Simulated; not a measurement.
## Stack of honeycomb GaP under silicene, unshifted in a perpendicular field

Aim: how the stack of honeycomb GaP under silicene, unshifted screens a field along its normal, and what the field does to its bands. A positive field points along +c.

Calculated with an electronic-structure code; plane-wave DFT, PBE-D3(BJ), built-in PAW, in the first sound run; inputs show where later runs differ.

Most raw output is cut from this account.

### 1. The starting structure

The cell holds 4 atoms: 1 P, 1 Ga and 2 Si. Cell: a = 3.885 Å, b = 3.885 Å, c = 38.750 Å, α = 90.0°, β = 90.0°, γ = 120.0°. Regions: layer 1: honeycomb GaP, 2 atoms (1 P and 1 Ga); layer 2: silicene, 2 atoms (2 Si). Vacuum lies along c.

### 2. Relaxing the slab

The starting cell is a guess, so the in-plane lattice and the atoms are relaxed first, with the slab cut off from its images along the normal.

input.yaml reads:

```yaml
crystal:
  lattice:
    - [3.885, 0.0, 0.0]
    - [-1.9425, 3.3645086937, 0.0]
    - [0.0, 0.0, 38.75]
  atoms:
    - { symbol: P, position: [0.6666666667, 0.3333333333, 0.4503225806] }
    - { symbol: Ga, position: [0.3333333333, 0.6666666667, 0.4606451613] }
    - { symbol: Si, position: [0.6666666667, 0.3333333333, 0.5380645161] }
    - { symbol: Si, position: [0.3333333333, 0.6666666667, 0.5496774194] }
  periodic: [true, true, false]
kpoints:
  mp_grid: { grid: [12, 12, 1] }
hamiltonian:
  xc: pbe
  dispersion: d3bj
scf:
  occupations: { method: fermi_dirac, width: 0.05 }
  convergence: { dr2_threshold: 1.0e-09 }
relax:
  f_tol: 0.004
  max_steps: 90
  cell: {}
output:
  write_potential: true
  write_density: true
  volumetric_format: npy
```

Command:

```bash
$ dft run input.yaml --threads 2 --pin off --max-ram 3072MiB --backend cpu --events-out ev --progress --plain --runs-dir out
```

Run time: 60 s. Hardware: 2 threads of AMD EPYC 9R14 (Zen 4), shared host; peak memory 0.74 GiB; 1.9 min of CPU time.

The steps of the relaxation:

```
step  energy less that of the first step (eV)  largest force component (eV/Å)  volume (Å³)
   1                                   0.0000                          0.4301       506.51
   2                                  -0.1155                          0.4951       500.74
   3                                  -0.2749                          0.6015       490.96
   4                                  -0.3662                          0.2587       487.32
   5                                  -0.3531                          0.3035       492.72
   6                                  -0.3716                          0.0305       488.45
   7                                  -0.3717                          0.0132       488.06
   8                                  -0.3717                          0.0041       488.01
   9                                  -0.3717                          0.0023       487.90
 10*                                  -0.3712                          0.0023       487.90
```

Relaxation steps marked * repeat the geometry before them on a plane-wave basis chosen anew for their cell, so energy and pressure can jump there. Relaxation step 5 was tried and not accepted.

Forces are held to the 6 operations that the run works with; a distortion that breaks them can't arise in this run.

```
cell as run  before  after  change
      a (Å)   3.885  3.813  -1.9 %
      b (Å)   3.885  3.813  -1.9 %
```

The atoms that moved most (Å, along periodic axes as changes of fractional coordinates times the final cell, across vacuum about the mean position):

```
atom     dx     dy      dz  length
 Si3  0.000  0.000  -0.558   0.558
 Ga2  0.000  0.000   0.531   0.531
  P1  0.000  0.000   0.155   0.155
 Si4  0.000  0.000  -0.128   0.128
```

Final coordinates:

```xyz
4
Lattice="3.8130 0.0000 0.0000 -1.9065 3.3022 0.0000 0.0000 0.0000 38.7500" Properties=species:S:1:pos:R:3
P     1.9065    1.1007   17.6046
Ga    0.0000    2.2014   18.3815
Si    1.9065    1.1007   20.2920
Si    0.0000    2.2014   21.1719
```

Numbers from this step:

| Item | Value |
| --- | --- |
| energy at zero smearing | -5810.3612 eV |

The lattice constant a goes from 3.885 to 3.813 Å.

### 3. Single point, field 0

A sawtooth potential applies the field, turning back in the middle of the vacuum. With the dipole correction the typed value is the field outside the slab. The induced dipole is small, so the SCF threshold is tight.

The cell differs from the one that the last finished run ended in (c 38.750 → 21.567 Å).

input.yaml reads:

```yaml
crystal:
  lattice:
    - [3.8129966458, 0.0, 0.0]
    - [-1.9064983229, 3.3021519598, 0.0]
    - [0.0, 0.0, 21.5672668274]
  atoms:
    - { symbol: P, position: [0.6666666667, 0.3333333333, 0.4172990519] }
    - { symbol: Ga, position: [0.3333333333, 0.6666666667, 0.4533174734] }
    - { symbol: Si, position: [0.6666666667, 0.3333333333, 0.5419034622] }
    - { symbol: Si, position: [0.3333333333, 0.6666666667, 0.5827009481] }
kpoints:
  mp_grid: { grid: [12, 12, 1] }
  band_path:
    path: [[0, 0, 0], [0.5, 0, 0], [0.33333333, 0.33333333, 0], [0, 0, 0]]
    npoints: 16
hamiltonian:
  xc: pbe
  dispersion: d3bj
scf:
  occupations: { method: fermi_dirac, width: 0.02585 }
  convergence: { dr2_threshold: 1.0e-10 }
efield:
  axis: 3
  dipole_correction: true
  ramp_position: 0.97
  ramp_width: 0.06
  amplitude: 0
output:
  dos: { projected: true, e_range: [-6, 5] }
  bader: true
  write_potential: true
  write_density: true
  volumetric_format: npy
  elf: true
```

Run time: 23 s. Hardware: 2 threads; peak memory 0.54 GiB.

Numbers from this step:

```
dipole along the normal            : -0.01059 e·Å
gap along the path                 : 0.2799 eV
smallest direct gap along the path : 0.2799 eV
step between the vacuum levels     : 0.1522 eV
ionisation energy, upper face      : 5.111 eV
electron affinity, upper face      : 4.831 eV
ionisation energy, lower face      : 4.958 eV
gap, the smaller of path and mesh  : 0.2799 eV
```

Running mean over a fixed 2.7 Å (it still follows the layers) of the planar mean; the ramp of the sawtooth is left out. Table of electron's electrostatic potential energy less the Fermi level by z:

```
z (Å)  electron's electrostatic potential energy less the Fermi level (eV)
 2.88                                                                 4.81
 3.31                                                                 4.81
 3.74                                                                 4.81
 4.17                                                                 4.81
 4.60                                                                 4.81
 5.03                                                                 4.81
 5.46                                                                 4.80
 5.90                                                                 4.78
 6.33                                                                 4.70
 6.76                                                                 4.43
 7.19                                                                 3.53
 7.62                                                                 1.57
 8.05                                                               -0.950
 8.48                                                                -2.99
 8.91                                                                -4.44
 9.35                                                                -5.32
 9.78                                                                -5.76
10.21                                                                -5.90
10.64                                                                -5.76
10.93                                                                -5.80
11.36                                                                -6.20
11.79                                                                -6.39
12.22                                                                -6.05
12.65                                                                -5.00
13.08                                                                -3.05
13.52                                                               -0.645
13.95                                                                 1.73
14.38                                                                 3.57
14.81                                                                 4.49
15.24                                                                 4.81
15.67                                                                 4.91
16.10                                                                 4.95
16.53                                                                 4.96
16.97                                                                 4.96
17.40                                                                 4.96
17.83                                                                 4.96
18.26                                                                 4.96
18.69                                                                 4.96
```

The density of states has structure finer than the step of the table below, so its rows give means over 0.25 eV, whole bins alone (the curve runs from -6 to 2.13 eV). Peaks (eV: height): -3.630: 3.18, -3.240: 8.64, -2.830: 2.98, -1.200: 4.73, -1.090: 6.75, -0.820: 7.86, 1.500: 7.44.

The density of states by energy, zero at the Fermi level of the run, which the smearing sets inside the gap; means over each step:

```
energy (eV)  density of states (states/eV a cell)
      -5.75                                  1.18
      -5.50                                  1.01
      -5.25                                  1.64
      -5.00                                  2.18
      -4.75                                  1.70
      -4.50                                 0.720
      -4.25                                 0.735
      -4.00                                 0.803
      -3.75                                  1.62
      -3.50                                  2.62
      -3.25                                  4.26
      -3.00                                  1.56
      -2.75                                  2.17
      -2.50                                  1.50
      -2.25                                  1.32
      -2.00                                  1.37
      -1.75                                  1.67
      -1.50                                  1.45
      -1.25                                  2.76
      -1.00                                  3.98
      -0.75                                  2.54
      -0.50                                 0.496
      -0.25                                 0.294
       0.00                                3.0e-5
       0.25                                0.0801
       0.50                                 0.573
       0.75                                 0.873
       1.00                                  1.22
       1.25                                  1.63
       1.50                                  4.13
       1.75                                  1.53
       2.00                                 0.790
```

Projected DOS per atom over height of the atomic layer and energy from the Fermi level. Layers: P Ga Si Si from below.

Ten even steps from '_' (0.00 states/eV) to '@' (1.94 states/eV), each cell a mean:
```
..__..__
==--**::
..::::..
__....__
________
________
________
--____==
##....@@
::....--
::__::::
::__....
::..::..
--..::..
**--++--
--::--::
......__
......__
::..::..
--::::::
........
........
```
Columns: height of the atomic layer (Å) from 9 to 12.6 (not evenly spaced); rows upwards: energy from the Fermi level (eV) from -5.96 to 2.05.

Electronic bands along the path, in eV, zero at the Fermi level of the run, which the smearing sets inside the gap:

```
  point  band 10  band 11  band 12  band 13  band 14  band 15  band 16  band 17
      Γ    -1.48    -1.31    -0.15    -0.15     0.13     2.42     2.97     2.97
halfway    -3.20    -2.45    -0.98    -0.89     0.96     2.18     3.08     3.44
      M    -3.23    -3.09    -1.55    -1.25     0.29     1.45     2.43     2.97
halfway    -4.32    -3.09    -2.58    -1.25     1.46     2.32     2.98     3.53
      K    -5.15    -3.44    -2.70    -1.36     1.74     2.50     2.93     5.63
halfway    -3.49    -3.20    -1.72    -0.81     1.80     2.84     3.26     3.54
      Γ    -1.48    -1.31    -0.15    -0.15     0.13     2.42     2.97     2.97
```

Valence density in the ca plane at fractional y = 0.333, with atoms of P and Si within 0.2 Å of it. It is the smooth field of the valence electrons, not physical close to the nuclei.

Ten even steps from '0' (0.00 e/Å³) to '9' (0.68 e/Å³), each cell a mean:
```
00000000000000124675422345542100000000000000
00000000000000148998533445642100000000000000
00000000000000279348744421342100000000000000
00000000000000279338744421342100000000000000
00000000000000259999633444542100000000000000
00000000000000125786422345542100000000000000
00000000000000012344321233432100000000000000
00000000000000001123321122332210000000000000
00000000000000001123321122332210000000000000
00000000000000011333321223432110000000000000
```
Columns run along c (16.0 Å, from fractional 0.13 to 0.87 of the cell), rows up along a (3.8 Å). Atoms in or near the plane, at fractional coordinates: P at (0.42, 0.67), Si at (0.54, 0.67).

ELF in the ca plane at fractional y = 0.333, with atoms of P and Si within 0.2 Å of it. It is the smooth field of the valence electrons, not physical close to the nuclei.

Ten even steps from '0' (0.00) to '9' (0.91), each cell a mean:
```
00000000000124688887644578986432100000000000
00000000000247899777755656775210000000000000
00000000001368997004767534343100000000000000
00000000001368996004767534343100000000000000
00000000000257999667756655775210000000000000
00000000000125789988644678986431100000000000
00000000000001346665432467877654210000000000
00000000000000012333222234567776421000000000
00000000000000001232222234567776421000000000
00000000000001235665322357777664310000000000
```
Columns run along c (16.0 Å, from fractional 0.13 to 0.87 of the cell), rows up along a (3.8 Å). Atoms in or near the plane, at fractional coordinates: P at (0.42, 0.67), Si at (0.54, 0.67).

Electrostatic potential energy in the ca plane at fractional y = 0.333, with atoms of P and Si within 0.2 Å of it. With pseudopotentials it is smooth inside the atoms' cores, unlike the true potential.

Ten even steps from '0' (-49 eV) to '9' (4 eV), each cell a mean:
```
99999999999999999999878899887789999999999999
99999999999999999997313788742268999999999999
99999999999999999984000488600027999999999999
99999999999999999984000488500027999999999999
99999999999999999996202688731158999999999999
99999999999999999998777899876788999999999999
99999999999999999999988889998888999999999999
99999999999999999999998888999888899999999999
99999999999999999999998888999888899999999999
99999999999999999999998889999888999999999999
```
Columns run along c (16.0 Å, from fractional 0.06 to 0.81 of the cell; values clipped at the 3rd and 97th percentile), rows up along a (3.8 Å). Atoms in or near the plane, at fractional coordinates: P at (0.42, 0.67), Si at (0.54, 0.67).

The gap is 0.28 eV, with the valence edge 5.11 eV and the conduction edge 4.83 eV under the upper vacuum level.

### 4. Atoms held, field 0.1 V/Å

input.yaml: that of step 3 with these lines changed.

```diff
@@ -26,6 +26,4 @@
   ramp_width: 0.06
-  amplitude: 0
+  amplitude: 0.1
 output:
-  dos: { projected: true, e_range: [-6, 5] }
-  bader: true
   write_potential: true
@@ -33,2 +31 @@
   volumetric_format: npy
-  elf: true
```

Elapsed: 7.3 s, on 2 threads; peak memory 0.52 GiB; 14 s of CPU time.

The dipole is 0.0318 e·Å, 0.0424 e·Å from its value without field, and the gap 0.278 eV.

### 5. Atoms held, field -0.1 V/Å

input.yaml: that of step 4 with these lines changed.

```diff
@@ -26,3 +26,3 @@
   ramp_width: 0.06
-  amplitude: 0.1
+  amplitude: -0.1
 output:
```

The job ended after 6.8 s (2 threads; peak memory 0.51 GiB; 13 s of CPU time).

The dipole is -0.0530 e·Å, -0.0424 e·Å from its value without field, and the gap 0.281 eV.

### 6. Single point, field 0.5 V/Å

input.yaml: that of step 5 with these lines changed.

```diff
@@ -26,3 +26,3 @@
   ramp_width: 0.06
-  amplitude: -0.1
+  amplitude: 0.5
 output:
```

It took 7 s on 2 threads; peak memory 0.52 GiB; 14 s of CPU time.

The dipole is 0.202 e·Å, 0.212 e·Å from its value without field, and the gap 0.272 eV.

### 7. Single point, field -0.3 V/Å

input.yaml: that of step 6 with these lines changed.

```diff
@@ -26,4 +26,6 @@
   ramp_width: 0.06
-  amplitude: 0.5
+  amplitude: -0.3
 output:
+  dos: { projected: true, e_range: [-6, 5] }
+  bader: true
   write_potential: true
@@ -31 +33,2 @@
   volumetric_format: npy
+  elf: true
```

Run time: 23 s. Hardware: 2 threads; peak memory 0.53 GiB.

The dipole is -0.138 e·Å, -0.127 e·Å from its value without field, and the gap 0.284 eV.

### 8. Response, atoms held

This step: plane-wave DFT, PBE-D3(BJ), built-in PAW; response to a field along the normal, atoms held.

The dipoles give the slope, and the difference of two potentials shows where the field is screened.

Numbers from this step:

* equivalent conductor thickness p/(ε₀AE): 6.098 Å
* distance between the outer atoms: 3.567 Å

The dipole of the cell by applied field:

```
applied field (V/Å)  dipole of the cell (e·Å)
             -0.300                    -0.138
             -0.100                   -0.0530
              0.000                   -0.0106
              0.100                    0.0318
              0.500                     0.202
```

Local field over the applied field, running mean. From the potentials at -0.1 and 0.1 V/Å; running mean over 2.5 Å. The local field over applied field by z:

```
z (Å)  local field over applied field
  4.5                           0.998
  5.0                           0.994
  5.5                           0.984
  6.0                           0.957
  6.5                           0.897
  7.0                           0.780
  7.5                           0.610
  8.0                           0.429
  8.5                           0.260
  9.0                           0.124
  9.5                          0.0510
 10.0                          0.0311
 10.5                          0.0211
 11.0                          0.0179
 11.5                          0.0199
 12.0                          0.0239
 12.5                          0.0735
 13.0                           0.193
 13.5                           0.352
 14.0                           0.531
 14.5                           0.712
 15.0                           0.853
 15.5                           0.935
 16.0                           0.974
 16.5                           0.990
 17.0                           0.996
 17.5                           0.999
```

Electrons, planar mean, per unit field. Induced electron density against z:

```
z (Å)  induced electron density (e/Å³ per V/Å)
  4.5                                   9.4e-6
  5.0                                   2.7e-5
  5.5                                   7.7e-5
  6.0                                   2.1e-4
  6.5                                   5.3e-4
  7.0                                  0.00126
  7.5                                  0.00260
  8.0                                  0.00370
  8.5                                  0.00212
  9.0                                   9.8e-5
  9.5                                   4.1e-4
 10.0                                  -3.5e-4
 10.5                                  -2.0e-4
 11.0                                   4.7e-4
 11.5                                   3.0e-4
 12.0                                  -4.7e-4
 12.5                                   8.7e-5
 13.0                                 -0.00120
 13.5                                 -0.00347
 14.0                                 -0.00311
 14.5                                 -0.00175
 15.0                                  -7.9e-4
 15.5                                  -3.3e-4
 16.0                                  -1.3e-4
 16.5                                  -4.6e-5
 17.0                                  -1.6e-5
 17.5                                  -5.3e-6
```

The smaller of the gaps on the path and on the k-mesh, counted as 0 under 0.03 eV. Table of gap by applied field:

```
applied field (V/Å)  gap (eV)
             -0.300     0.284
             -0.100     0.281
              0.000     0.280
              0.100     0.278
              0.500     0.272
```

By hand: between -0.1 and 0.1 V/Å the dipole changes by 0.08486 e·Å, a slope of 0.4243 e·Å²/V. A perfect conductor of thickness t has p = ε₀AEt, so t = 180.95 × 0.4243 / 12.591 = 6.10 Å (e/ε₀ = 180.95 V·Å, A in Å²).

The induced dipole is that of a conductor 6.10 Å thick.

(Part 1 of 2 ends here.)

[Logs are printed without paths, hosts, clocks, repeated set-up lines and the standing remarks that a program may print on its own settings, such as how far it seeks lower states.]

[Hosts, paths, dates, database ids (printed as entryN), source tags and the programs' standing remarks are cut or masked in the printed files.]

[Maps of the electrostatic potential energy from the program leave out the sawtooth potential of an applied field or a dipole correction, so their vacuum need not be flat; planar profiles and work functions include it.]
